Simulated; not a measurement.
# Collinear magnetic orders of 1 ML Mn on Ru(0001), fcc site, 2 substrate layers, part 2 of 2

Does 1 ML Mn on Ru(0001), fcc site, 2 substrate layers prefer parallel or opposed moments?

Plane-wave spin-polarised DFT; first run at PBE; each input names its own settings.

So far: The structure; A first, coarse relaxation; Relaxation.

## (4) Run 1 (ferro +)

Level of this step: PBE; plane-wave spin-polarised DFT, collinear, PAW, self-consistent single point; PAW set soft_1.

The density is converged from the given moments; the state reached depends on that start.

All moments start parallel, the simplest order.

Input file input.yaml:

```yaml
crystal:
  lattice:
    - [2.70580027, 0.0, 0.0]
    - [-1.35290013, 2.34329177, 0.0]
    - [0.0, 0.0, 18.24788]
  atoms:
    - { symbol: Ru, position: [0.0, 0.0, 0.38444352] }
    - { symbol: Ru, position: [0.66666667, 0.33333333, 0.49743379] }
    - { symbol: Mn, position: [0.33333333, 0.66666667, 0.61905469], spin: 3.5 }
magnetization:
  spin_polarized: true
kpoints:
  mp_grid: { grid: [14, 14, 1] }
hamiltonian:
  xc: pbe
  pseudopotentials: { kind: paw, paw: { folder: soft_1 } }
scf:
  occupations: { method: fermi_dirac, width: 0.1 }
checkpoint:
  write: ground.run
  compress: false
  write_wavefunctions: false
  write_every: 100000
```

Command:

```console
$ dft run input.yaml --threads 4 --pin off --max-ram 8192MiB --backend cpu --events-out ev --progress --plain --runs-dir out
```

Numbers of over 12 decimals in the logs are rounded to 6 here.

The program printed:

```text
[...]
Crystal: 3 atoms, lattice volume = 115.700 Å³
Basis set: ecut = 420 eV, 2287 PW (Γ)
Bands: 31, of which v1, the nominal top of the filled ones, is band 24 counted from 1 (23 counted from 0)
Symmetry: 6 space group operations
[...]
k-points: 24 of 196 (time reversal used)
[...]
Starting moments: Σ|m| = 3.5 μB on 1 of 3 sites
[...]
SCF iter   1: F=—  HF=-15654.962569 eV  |F-HF|=—  |Δ(HF+E_count)|=         —  Δρ=3.76e-2 (↑3.43e-2 ↓3.76e-2)  dr2=1.59e1  dr2_m=1.28e-1  M=2.934 μB ∫|m|=3.214 μB  β_m=0.30  ethr=3.10e-3  ⟨swp⟩=8.2  Hψ=7288  notcnv=0
[...]
SCF iter  13: F=-15653.971928 eV  HF=-15653.971928 eV  |F-HF|=4.56e-8  |Δ(HF+E_count)|=   4.27e-8  Δρ=2.16e-6 (↑1.92e-6 ↓2.16e-6)  dr2=5.24e-8  dr2_m=9.15e-10  M=3.303 μB ∫|m|=4.068 μB  ethr=2.13e-10  ⟨swp⟩=1.3  Hψ=4598  notcnv=0
SCF 1 converged in 13 iterations: F = -15653.971928 eV  dr2 = 5.24e-8
[...]
SCF converged after 13 iterations
Magnetization: 3.3033 μB (25.1517 up, 21.8483 down)
Absolute magnetization: 4.0691 μB (∫|ρ↑−ρ↓|, with the PAW one-centre terms)
[...]
Per-site moments (μB) at R_I (Å): [(-0.155148, 1.067061), (-0.158496, 1.067061), (3.426326, 1.116143)]
Free energy (F): -15653.971928 eV
[...]
Internal energy: -15653.818693 eV  (E = F + TS)
E sigma→0 (E₀):  -15653.895311 eV
Entropy (-TS):   -0.153235 eV (-51.078 meV/atom)
Fermi energy:    4.512642 eV
[...]
```

The job ended after 5.4 s (4 threads of Arm Neoverse V2, shared host; peak memory 0.43 GiB).

In the SCF lines HF is the Harris–Foulkes energy and dr2 the Hartree energy of the density residual, in eV; the loop may stop once dr2 is under the threshold and the program's other checks hold. Hψ counts applications of the Hamiltonian.

Site moment by atom:

| atom | site moment (μB) |
| --- | --- |
| Ru1 | -0.16 |
| Ru2 | -0.16 |
| Mn3 | 3.43 |

The run ends ferromagnetic, with moments up to 3.43 μB.

## (5) Order 2, typed as antiferro q=(0,1/2,0) +−

Wavevectors q are in fractions of the reciprocal vectors of the first cell as typed.

Now an order with opposed moments, at the same cutoff and smearing.

This order needs a doubled cell of 6 atoms.

input.yaml, the sections that differ from step 4:

```yaml
crystal:
  lattice:
    - [2.70580027, 0.0, 0.0]
    - [-2.70580026, 4.68658354, 0.0]
    - [0.0, 0.0, 18.24788]
  atoms:
    - { symbol: Ru, position: [0.0, 0.0, 0.38444352] }
    - { symbol: Ru, position: [0.0, 0.5, 0.38444352] }
    - { symbol: Ru, position: [0.66666667, 0.166666665, 0.49743379] }
    - { symbol: Ru, position: [0.66666667, 0.666666665, 0.49743379] }
    - { symbol: Mn, position: [0.33333333, 0.333333335, 0.61905469], spin: 3.5 }
    - { symbol: Mn, position: [0.33333333, 0.833333335, 0.61905469], spin: -3.5 }
kpoints:
  mp_grid: { grid: [14, 7, 1] }
# magnetization, hamiltonian, scf, checkpoint: as in step 4
```

The program printed:

```text
[...]
Crystal: 6 atoms, lattice volume = 231.401 Å³
Basis set: ecut = 420 eV, 4531 PW (Γ)
Bands: 61, of which v1, the nominal top of the filled ones, is band 47 counted from 1 (46 counted from 0)
Symmetry: 2 space group operations
[...]
k-points: 32 of 98 (time reversal used)
[...]
Starting moments: Σ|m| = 7 μB on 2 of 6 sites
Starting magnetic order: antiferromagnet; a translation exchanges its spin sublattices: spin-degenerate at every k-point
[...]
SCF iter   1: F=—  HF=-31310.699322 eV  |F-HF|=—  |Δ(HF+E_count)|=         —  Δρ=3.41e-2 (↑3.41e-2 ↓3.41e-2)  dr2=2.89e1  dr2_m=1.06e-1  M=0.000 μB ∫|m|=6.801 μB  β_m=0.30  ethr=3.10e-3  ⟨swp⟩=8.5  Hψ=8884  notcnv=0  defer=8
[...]
SCF iter  14: F=-31308.553450 eV  HF=-31308.553450 eV  |F-HF|=5.64e-9  |Δ(HF+E_count)|=   1.35e-7  Δρ=6.35e-7 (↑6.35e-7 ↓6.35e-7)  dr2=6.91e-9  dr2_m=3.44e-10  M=0.000 μB ∫|m|=7.879 μB  ethr=1.34e-11  ⟨swp⟩=1.0  Hψ=6452  notcnv=0
SCF 1 converged in 14 iterations: F = -31308.553450 eV  dr2 = 6.91e-9
[...]
SCF converged after 14 iterations
Magnetization: 0.0000 μB (47.0000 up, 47.0000 down)
Absolute magnetization: 7.9174 μB (∫|ρ↑−ρ↓|, with the PAW one-centre terms)
[...]
Per-site moments (μB) at R_I (Å): [(0.060782, 1.067061), (-0.060782, 1.067061), (-0.00419097, 1.067061), (0.00419097, 1.067061), (3.461740, 1.116143), (-3.461740, 1.116143)]
Free energy (F): -31308.553450 eV
[...]
Internal energy: -31308.269339 eV  (E = F + TS)
E sigma→0 (E₀):  -31308.411395 eV
Entropy (-TS):   -0.284111 eV (-47.352 meV/atom)
Fermi energy:    4.363611 eV
[...]
```

Elapsed: 17 s, on 4 threads; peak memory 0.9 GiB.

Site moment by atom:

| atom | site moment (μB) |
| --- | --- |
| Ru1 | 0.06 |
| Ru2 | -0.06 |
| Ru3 | 0.00 |
| Ru4 | 0.00 |
| Mn5 | 3.46 |
| Mn6 | -3.46 |

The run ends antiferromagnetic, with moments up to 3.46 μB, 102 meV an atom below the first run in free energy.

## (6) Ranking

Lowest of the starts tried; no proof of the ground state. Ranking, by row:

| typed order | final state | order kept | energy over the lowest (meV an atom) | energy (meV a magnetic atom) | largest moment (μB) | net moment (μB a cell) | atoms |
| --- | --- | --- | --- | --- | --- | --- | --- |
| antiferro q=(0,1/2,0) +- | antiferromagnetic | yes | 0 | 0 | 3.462 | 0 | 6 |
| ferro + | ferromagnetic | yes | 101.6 | 304.8 | 3.426 | 3.303 | 3 |

## (7) Outcome

* lowest state found: antiferromagnetic (typed antiferro q=(0,1/2,0) +−)
* largest site moment in that state: 3.46 μB
* net moment a cell in that state: 0 μB
* next state: ferromagnetic, 305 meV a magnetic atom higher

In words: Of the runs that finished, the antiferromagnetic state from the start «antiferro q=(0,1/2,0) +−» lies lowest, with moments up to 3.46 μB, 305 meV a magnetic atom below the next, a ferromagnetic state. The moments on Mn change by no more than 2 % between the orders, so they keep their size. A coupling run on the lowest state with moments reads a negative rotation (-154 meV a cell at q = (-0.50, 0.00, 0.00) of its cell, a point of a coarse mesh), so another order, collinear or not, may lie lower; for orders in the ranking the self-consistent energies outweigh this reading.

**Limits.** Only free energies at a smearing of 0.1 eV are compared; with states at the Fermi level the differences shift at zero width. Only the starts of this study were tried, which is no proof of the ground state: further patterns and wavevectors are not in the ranking.

[Logs and program files are shortened in this print: banners, set-up blocks, solver, clock and traceback lines can be left out without a mark of their own.]

[Logs are printed without paths, hosts, clocks, repeated set-up lines and the standing remarks that a program may print on its own settings, such as how far it seeks lower states.]

[Hosts, paths, dates, database ids (printed as entryN), source tags and the programs' standing remarks are cut or masked in the printed files.]

[Where a cell is said to come from a database of computed structures, the database is the Materials Project.]
